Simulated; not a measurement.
# Calculated records

**SiC (P6_3mc):V_Si-V_C (Si site 2) basal (0), core-level shifts**

The cell holds 94 atoms: 47 Si and 47 C. Its edges and angles: a = 10.718 Å, b = 10.718 Å, c = 10.129 Å, α = 90.0°, β = 90.0°, γ = 120.0°. It derives from SiC (space group P6_3mc). Nearest the centre at fractional (0.750, 0.583, 0.719): Si80 at 2.40 Å, Si31 at 2.40 Å, Si75 at 2.44 Å, C87 at 2.52 Å, C65 at 2.52 Å, C93 at 2.52 Å, Si83 at 2.96 Å, C88 at 3.20 Å.

| Property | Result |
| --- | --- |
| method | plane-wave PAW DFT, PBE; core-level binding energies by total-energy differences with a full core hole, atom by atom |
| program | unnamed code |
| settings | cutoff 420 eV, 1×1×1 k-mesh, smearing width 0.01 eV, host energy dense -443.581 eV/atom, host miss at planned k 0.00951265 eV/atom, planned k 1x1x1 Gamma-centred, labelled Si_a: 5, C_b: 60, Si_c: 79, C_d: 86, Si_e: 82, C_f: 87, Si_g: 78, PAW set soft 2, cell from the host's, relaxed in a run of its own |
| cost | 1 run, 3.4 min in all on 4 threads of Arm Neoverse V1, shared host (the runs of this entry) |
| notes | In doubt: the core-hole state may not be the lowest, which bears on core levels. The run is spin-polarised, with a total moment of 2.00 μB a cell (absolute 2.17). One k-point samples the zone, so gaps and level spacings can miss the band edges. Limits: sampling at the zone centre alone can move energies of charged and open-shell states by tenths of an eV or more in cells of this size; PBE makes the gap too small and tends to spread out bound carriers. |
| shift of C 1s on C87, 2.5 Å from the centre | -1.18 eV |
| shift of Si 2p on Si79, 3.2 Å from the centre | -0.31 eV |
| shift of Si 2p on Si83, 3.0 Å from the centre | -0.29 eV |
| shift of C 1s on C88, 3.2 Å from the centre | +0.17 eV |

The largest shift is -1.18 eV, on C87: a lower binding energy, as for an atom that has gained charge or whose hole is screened by the defect's electrons. Total-energy differences hold the final-state screening. The far atom is only some ångströms off, so it stands for the bulk roughly; holes see their images.

[Hosts, paths, dates, database ids (printed as entryN), source tags and the programs' standing remarks are cut or masked in the printed files.]
